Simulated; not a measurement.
# What ScAs (model cell, started as CsCl type) distorts into, part 2 of 3

Which phase does ScAs (model cell, started as CsCl type) fall into along its unstable mode, and how much energy does it gain?

DFT PBE, scalar-relativistic, plane waves, PAW; PAW set soft_1.

So far, highest frequency on the path or at a solved wavevector (cm⁻¹): step 2 (phonons on a q mesh) 202. Also lowest frequency on the path (cm⁻¹): step 2 -139.

The structure was built from a prototype and need not be the compound's stable phase.

## (4) The mode frozen in, largest atomic shift 0.32 Å

The atoms are moved along the unstable eigenvector, the largest shift by 0.32 Å, with the cell fixed.

input.yaml

```yaml
crystal:
  lattice:
    - [-3.3902362257, 0.0, 0.0]
    - [0.0, -3.3902362257, -3.3902362257]
    - [0.0, -3.3902362257, 3.3902362257]
  atoms:
    - { symbol: Sc, position: [0.0, 0.5, 0.5] }
    - { symbol: Sc, position: [0.0, 0.0, 0.0] }
    - { symbol: As, position: [0.4056112971, 0.0, 0.5] }
    - { symbol: As, position: [0.5943887029, 0.5, 0.0] }
kpoints:
  mp_grid: { grid: [12, 10, 10] }
hamiltonian:
  xc: pbe
  pseudopotentials: { kind: paw, paw: { folder: soft_1 } }
scf:
  occupations: { method: methfessel_paxton, width: 0.2 }
output:
  forces: true
  stress: true
  eigenvalues: true
```

On the command line:

```
> dft run input.yaml --threads 4 --pin off --max-ram 10240MiB --backend cpu --events-out ev --progress --plain --runs-dir out
```

Numbers of over 12 decimals in the logs are rounded to 6 here.

Output:

```text
[...]
Crystal: 4 atoms, lattice volume = 77.933 Å³
Basis set: ecut = 420 eV, 1519 PW (Γ), exchange–correlation on 48×72×72 points (8 copies of the dense FFT grid, shifted against one another)
Bands: 32, of which v1, the nominal top of the filled ones, is band 26 counted from 1 (25 counted from 0)
Symmetry: 16 space group operations
[...]
k-points: 147 of 1200
[...]
k-point 0: bands = [... 22 lower, 10.7116, 11.1733, 11.2190, 11.7076, 11.7076, 12.5436, 13.8838, 13.8838, ... 2 higher]
  k-point 1: bands = [... 22 lower, 10.6251, 10.8669, 11.3281, 11.5885, 12.0485, 12.4850, 13.4496, 13.9156, ... 2 higher]
  k-point 2: bands = [... 22 lower, 10.2408, 10.3628, 11.4855, 11.6676, 12.3440, 12.5172, 12.9844, 14.0085, ... 2 higher]
  k-point 146: bands = [... 22 lower, 8.2464, 8.2464, 10.4699, 10.4699, 13.1948, 13.1948, 13.2679, 13.2679, ... 2 higher]
[key lines of the parts left out:]
SCF converged after 8 iterations
Free energy (F): -13987.648383 eV
Fermi energy:    11.898694 eV
P = ⅓ Tr σ = 2.3879 GPa (23.879 kbar)
```

Run time: 4 s. Hardware: 4 threads of Arm Neoverse V2, shared host; peak memory 0.58 GiB; 16 s of CPU time.

Numbers from this step:

```
pressure                         : 2.388 GPa
energy from the undistorted cell : -41.71 meV/atom
```

The energy, extrapolated to zero smearing, is -41.71 meV/atom against the undistorted cell.

The run ends at a pressure of 2.39 GPa, with forces up to 0.12 eV/Å.

## (5) Energy along the mode, all amplitudes (two of the runs are shown above)

An imaginary frequency means negative curvature, so the energy should fall and then rise again as anharmonic terms take over.

This step gave:

* depth at the lowest point sampled: 41.71 meV/atom
* largest atomic shift at that point: 0.32 Å

Energy from the parent against largest atomic shift:

```
largest atomic shift (Å)  energy from the parent (meV/atom)
                   0.000                                  0
                   0.040                              -1.99
                   0.080                              -7.21
                   0.140                              -17.7
                   0.220                              -31.0
                   0.320                              -41.7
                   0.450                              -39.8
                   0.600                              -9.76
```

Displacement at unit largest shift by atom:

```
atom  x (Å)  y (Å)  z (Å)  size
 Sc1   0.00   0.00   0.00  0.00
 Sc2   0.00   0.00   0.00  0.00
 As3   1.00   0.00   0.00  1.00
 As4  -1.00   0.00   0.00  1.00
```

The lowest of the steps tried is at 0.32 Å, 41.7 meV/atom below the parent; the bottom of the well need not coincide with a step.

## (6) Relaxation from the frozen mode

Starting from the lowest point found, all atoms and the cell are let go, so that strain and other modes of the same symmetry can join in.

input.yaml, as its differences from that of step 4:

```diff
@@ -21 +21,6 @@
   eigenvalues: true
+relax:
+  adjacent_minimum: "off"
+  f_tol: 0.002
+  max_steps: 120
+  cell: { stress_tol: 0.03 }
```

Output:

```text
[...]
Crystal: 4 atoms, lattice volume = 77.933 Å³
Basis set: ecut = 420 eV, 1519 PW (Γ), exchange–correlation on 48×72×72 points (8 copies of the dense FFT grid, shifted against one another)
Bands: 32, of which v1, the nominal top of the filled ones, is band 26 counted from 1 (25 counted from 0)
Symmetry: 16 space group operations
[...]
k-points: 147 of 1200
[...]
SCF iter   1: F=—  HF=-13988.283507 eV  |F-HF|=—  |Δ(HF+E_count)|=         —  Δρ=4.79e-2  dr2=2.88e0  ethr=3.10e-3  ⟨swp⟩=5.0  Hψ=15247  notcnv=0
[...]
SCF iter   8: F=-13987.648383 eV  HF=-13987.648383 eV  |F-HF|=1.53e-8  |Δ(HF+E_count)|=   1.58e-7  S|Δr|=    0.00e0  Δρ=9.14e-6  dr2=4.29e-8  ethr=1.92e-10  ⟨swp⟩=6.4  Hψ=20572  notcnv=0
SCF 1 converged in 8 iterations: F = -13987.648383 eV  dr2 = 4.29e-8
[...]
relax step   1: F+E_penalty+E_count = -13987.64838305 eV  Δ(F+E_penalty+E_count) = +0.000e0 eV  max|allowed force component| = 1.228e-1 eV/Å  Δτ_max = 0.0000 Å  P = +2.388 GPa  Ω = 77.933 Å³  (8 SCF iters, dr2 threshold 1.00e-7 eV, accepted)
Crystal: 4 atoms, lattice volume = 85.299 Å³
Basis set: ecut = 420 eV, 1671 PW (Γ), exchange–correlation on 48×72×72 points (8 copies of the dense FFT grid, shifted against one another)
[...]
SCF iter   7: F=-13987.668705 eV  HF=-13987.668705 eV  |F-HF|=8.33e-9  |Δ(HF+E_count)|=   6.07e-7  S|Δr|=    0.00e0  Δρ=8.74e-6  dr2=7.39e-8  ethr=7.69e-10  ⟨swp⟩=6.7  Hψ=23768  notcnv=0
[...]
SCF 2 converged in 7 iterations: F = -13987.668705 eV  dr2 = 7.39e-8
relax step   2: F+E_penalty+E_count = -13987.66870535 eV  Δ(F+E_penalty+E_count) = -2.032e-2 eV  max|allowed force component| = 2.143e-1 eV/Å  Δτ_max = 0.1393 Å  P = -3.703 GPa  Ω = 85.299 Å³  energy of the carried Pulay correction = -7.109e-4 eV  (7 SCF iters, dr2 threshold 4.00e-7 eV, accepted)
Crystal: 4 atoms, lattice volume = 82.000 Å³
Basis set: ecut = 420 eV, 1583 PW (Γ), exchange–correlation on 48×72×72 points (8 copies of the dense FFT grid, shifted against one another)
[...]
SCF iter   6: F=-13987.730282 eV  HF=-13987.730282 eV  |F-HF|=9.16e-8  |Δ(HF+E_count)|=   1.42e-6  S|Δr|=    0.00e0  Δρ=2.25e-5  dr2=3.20e-7  ethr=7.69e-10  ⟨swp⟩=5.8  Hψ=26831  notcnv=0
[...]
SCF 3 converged in 6 iterations: F = -13987.730282 eV  dr2 = 3.20e-7
relax step   3: F+E_penalty+E_count = -13987.73028188 eV  Δ(F+E_penalty+E_count) = -6.158e-2 eV  max|allowed force component| = 1.133e-1 eV/Å  Δτ_max = 0.0037 Å  P = -1.429 GPa  Ω = 82.000 Å³  energy of the carried Pulay correction = -4.007e-4 eV  (6 SCF iters, dr2 threshold 4.00e-7 eV, accepted)
[...]
relax step   4: F+E_penalty+E_count = -13987.74887662 eV  Δ(F+E_penalty+E_count) = -1.859e-2 eV  max|allowed force component| = 1.020e-1 eV/Å  Δτ_max = 0.0346 Å  P = +0.590 GPa  Ω = 79.267 Å³  energy of the carried Pulay correction = -1.337e-4 eV  (8 SCF iters, dr2 threshold 4.00e-7 eV, accepted)
[...]
relax step   5: F+E_penalty+E_count = -13987.75468592 eV  Δ(F+E_penalty+E_count) = -5.809e-3 eV  max|allowed force component| = 6.029e-3 eV/Å  Δτ_max = 0.0232 Å  P = +0.032 GPa  Ω = 79.957 Å³  energy of the carried Pulay correction = -2.020e-4 eV  (6 SCF iters, dr2 threshold 4.00e-7 eV, accepted)
[...]
relax step   6: F+E_penalty+E_count = -13987.75509836 eV  Δ(F+E_penalty+E_count) = -4.124e-4 eV  max|allowed force component| = 1.546e-2 eV/Å  Δτ_max = 0.0000 Å  P = +0.078 GPa  Ω = 79.819 Å³  energy of the carried Pulay correction = -1.884e-4 eV  (6 SCF iters, dr2 threshold 1.55e-7 eV, accepted)
[...]
relax step   7: F+E_penalty+E_count = -13987.75522280 eV  Δ(F+E_penalty+E_count) = -1.244e-4 eV  max|allowed force component| = 5.960e-3 eV/Å  Δτ_max = 0.0117 Å  P = +0.014 GPa  Ω = 79.692 Å³  energy of the carried Pulay correction = -1.758e-4 eV  (6 SCF iters, dr2 threshold 3.19e-8 eV, accepted)
[...]
relax step   8: F+E_penalty+E_count = -13987.75524159 eV  Δ(F+E_penalty+E_count) = -1.880e-5 eV  max|allowed force component| = 5.834e-4 eV/Å  Δτ_max = 0.0033 Å  P = +0.006 GPa  Ω = 79.749 Å³  energy of the carried Pulay correction = -1.814e-4 eV  (6 SCF iters, dr2 threshold 2.22e-9 eV, accepted)
[...]
SCF iter   6: F=-13987.755743 eV  HF=-13987.755743 eV  |F-HF|=7.28e-12  |Δ(HF+E_count)|=  7.28e-11  S|Δr|=    0.00e0  Δρ=8.00e-8  dr2=4.77e-12  ethr=1.00e-12  ⟨swp⟩=5.0  Hψ=19403  notcnv=0
SCF 9 converged in 6 iterations: F = -13987.755743 eV  dr2 = 4.77e-12
relax step   9: F+E_penalty+E_count = -13987.75574330 eV  Δ(F+E_penalty+E_count) = -5.017e-4 eV  max|allowed force component| = 4.436e-4 eV/Å  Δτ_max = 0.0000 Å  P = +0.016 GPa  Ω = 79.749 Å³  stress off target by 2.36e-2 GPa  SCF on the basis re-selected at this cell (its energy is not comparable with the rows above)  (6 SCF iters)
basis re-selected at this cell: Δ(F+E_penalty+E_count) = -5.017e-4 eV, ΔP = +0.010 GPa vs the last step (what re-selecting the basis moved, of the pressure what is left beyond the Pulay correction that the steps carried, after the strain that the cell walked since its last selection, with what the two solves' SCF thresholds leave and, on support functions, any second-order correction that the steps lacked; it is no m [...]
SCF converged after 6 iterations
[...]
Free energy (F): -13987.755743 eV
[...]
Internal energy: -13987.756807 eV  (E = F + TS)
E sigma→0 (E₀):  -13987.756009 eV
Entropy (-TS):   0.001064 eV (0.266 meV/atom)
Fermi energy:    11.579184 eV
[...]
--- Forces (eV/Å), atoms counted from 1 ---
  atom   1  Sc    -0.00000000     0.00000000    -0.00000000
  atom   2  Sc     0.00000000    -0.00000000     0.00000000
  atom   3  As     0.00044359     0.00000000    -0.00000000
  atom   4  As    -0.00044359    -0.00000000     0.00000000
  max |Σ_I F_I| component: 5.42e-18 eV/Å
--- Stress (GPa, compression-positive) ---
        0.001704       0.000000       0.000000
        0.000000       0.023611      -0.000000
        0.000000      -0.000000       0.023611
  P = ⅓ Tr σ = 0.0163 GPa (0.163 kbar)
--- Band table (eV; the first three rows and the last of 147) ---
  k-point 0: bands = [... 22 lower, 10.4798, 10.7104, 10.8511, 10.9159, 10.9159, 13.2114, 13.5635, 13.9210, ... 2 higher]
  k-point 1: bands = [... 22 lower, 10.2383, 10.2967, 10.8304, 10.9191, 11.4916, 13.1981, 13.5232, 13.8214, ... 2 higher]
  k-point 2: bands = [... 22 lower, 9.6318, 9.7533, 10.9992, 11.0949, 12.0904, 13.1339, 13.3864, 13.7724, ... 2 higher]
  k-point 146: bands = [... 22 lower, 8.4693, 8.4693, 9.8400, 9.8400, 12.6848, 12.6848, 12.7673, 12.7673, ... 2 higher]
--- Relaxed structure (8 steps of the walk, 8 accepted, 1 SCFs on fresh bases) ---
  F+E_penalty+E_count = -13987.75574330 eV   max|allowed force component| = 4.436e-4 eV/Å   (the final SCF, on the basis selected at the relaxed cell)
  cell:  # Å, volume = 79.7488 Å³
    - [-3.187063, 0, 0]
    - [0, -3.537135, -3.537135]
    - [0, -3.537135, 3.537135]
  atoms:
    - { symbol: Sc, position: [1.9213066378702438e-19, 0.500000, 0.500000] }
    - { symbol: Sc, position: [1.9213066378702426e-19, 0, 0] }
    - { symbol: As, position: [0.364720, 0.0, 0.500000] }
    - { symbol: As, position: [0.635280, 0.500000, 0.0] }
```

The job ended after 43 s (4 threads; peak memory 0.61 GiB).

Relaxation path:

```
step  energy less that of the first step (eV)  largest force component (eV/Å)  pressure (GPa)  volume (Å³)
   1                                   0.0000                          0.1228            2.39        77.93
   2                                  -0.0203                          0.2143           -3.70        85.30
   3                                  -0.0819                          0.1133           -1.43        82.00
   4                                  -0.1005                          0.1020            0.59        79.27
   5                                  -0.1063                          0.0060            0.03        79.96
   6                                  -0.1067                          0.0155            0.08        79.82
   7                                  -0.1068                          0.0060            0.01        79.69
   8                                  -0.1069                          0.0006            0.01        79.75
  9*                                  -0.1074                          0.0004            0.02        79.75
```

Relaxation steps marked * repeat the geometry before them on a plane-wave basis chosen anew for their cell, so energy and pressure can jump there.

The run keeps the 16 symmetry operations that it works with, so distortions that break them were not tested.

```
     cell as run  before  after  change
           a (Å)   3.390  3.187  -6.0 %
           b (Å)   4.795  5.002  +4.3 %
           c (Å)   4.795  5.002  +4.3 %
volume (Å³/atom)   19.48  19.94  +2.3 %
```

The atoms that moved most (Å, as changes of fractional coordinates times the final cell):

```
atom      dx     dy     dz  length
 As4  -0.130  0.000  0.000   0.130
 As3   0.130  0.000  0.000   0.130
```

This step gave:

```
pressure        : 0.01631 GPa
volume per atom : 19.94 Å³
```

The distorted start has space group P4/nmm; the relaxation ends in P4/nmm.

## (7) The new phase in its own primitive cell

The relaxed structure is symmetrised, reduced to its primitive cell and relaxed tightly, as its phonons need.

input.yaml, the sections that differ from step 6:

```yaml
crystal:
  lattice:
    - [5.0022643428, 0.0, 0.0]
    - [0.0, 5.0022643428, 0.0]
    - [0.0, 0.0, 3.1870631959]
  atoms:
    - { symbol: Sc, position: [0.5, 0.5, 0.0] }
    - { symbol: Sc, position: [0.0, 0.0, 0.0] }
    - { symbol: As, position: [0.0, 0.5, 0.3647201309] }
    - { symbol: As, position: [0.5, 0.0, 0.6352798691] }
kpoints:
  mp_grid: { grid: [8, 8, 14] }
relax:
  adjacent_minimum: "off"
  f_tol: 0.001
  max_steps: 60
  cell: { stress_tol: 0.01 }
# hamiltonian, scf, output: as in step 6
```

Output:

```text
[...]
Crystal: 4 atoms, lattice volume = 79.749 Å³
Basis set: ecut = 420 eV, 1551 PW (Γ), exchange–correlation on 72×72×48 points (8 copies of the dense FFT grid, shifted against one another)
Bands: 32, of which v1, the nominal top of the filled ones, is band 26 counted from 1 (25 counted from 0)
Symmetry: 16 space group operations
[...]
k-points: 120 of 896
[...]
--- Relaxed structure (5 steps of the walk, 5 accepted, 1 SCFs on fresh bases) ---
[...]
cell:  # Å, volume = 79.4021 Å³
    - [5.014745, 0, 0.0]
    - [0, 5.014745, 0.0]
    - [0.0, 0.0, 3.157435]
  atoms:
    - { symbol: Sc, position: [0.5, 0.5, 0] }
    - { symbol: Sc, position: [0, 0, 0] }
    - { symbol: As, position: [0, 0.5, 0.365601] }
    - { symbol: As, position: [0.5, 0, 0.634399] }
[key lines of the parts left out:]
SCF converged after 6 iterations
Free energy (F): -13987.750129 eV
Fermi energy:    11.691793 eV
P = ⅓ Tr σ = -0.0012 GPa (-0.012 kbar)
```

Wall time 23 s (4 threads); peak memory 0.58 GiB; 87 s of CPU time.

The steps of the relaxation:

```
step  energy less that of the first step (eV)  largest force component (eV/Å)  pressure (GPa)  volume (Å³)
   1                                   0.0000                          0.0079           -0.09        79.75
   2                                  -0.0008                          0.0100            0.06        79.49
   3                                  -0.0009                          0.0035           -0.01        79.43
   4                                  -0.0009                          0.0004            0.04        79.35
   5                                  -0.0009                          0.0001            0.00        79.40
  6*                                  -0.0009                          0.0001            0.00        79.40
```

Relaxation steps marked * repeat the geometry before them on a plane-wave basis chosen anew for their cell, so energy and pressure can jump there.

Forces are held to the 16 operations that the run works with; a distortion that breaks them can't arise in this run.

```
conventional cell, symmetrised  before  after  change
                         a (Å)   5.002  5.015  +0.2 %
                         b (Å)   5.002  5.015  +0.2 %
                         c (Å)   3.187  3.157  -0.9 %
              volume (Å³/atom)   19.94  19.85  -0.4 %
```

The relaxed structure:

```xyz
4
Lattice="5.0147 0.0000 0.0000 0.0000 5.0147 0.0000 0.0000 0.0000 3.1574" Properties=species:S:1:pos:R:3 pbc="T T T"
Sc    2.5074    2.5074    0.0000
Sc    0.0000    0.0000    0.0000
As    0.0000    2.5074    1.1544
As    2.5074    0.0000    2.0031
```

Numbers from this step:

| Quantity | Value |
| --- | --- |
| pressure | -0.001177 GPa |
| volume per atom | 19.85 Å³ |

The largest force component left is 0.10 meV/Å and the pressure is -0.001 GPa, within the tolerances set. The cell now holds 19.85 Å³/atom.

[end of part 2 of 3]

[Logs are printed without paths, hosts, clocks, repeated set-up lines and the standing remarks that a program may print on its own settings, such as how far it seeks lower states.]

[Hosts, paths, dates, database ids (printed as entryN), source tags and the programs' standing remarks are cut or masked in the printed files.]
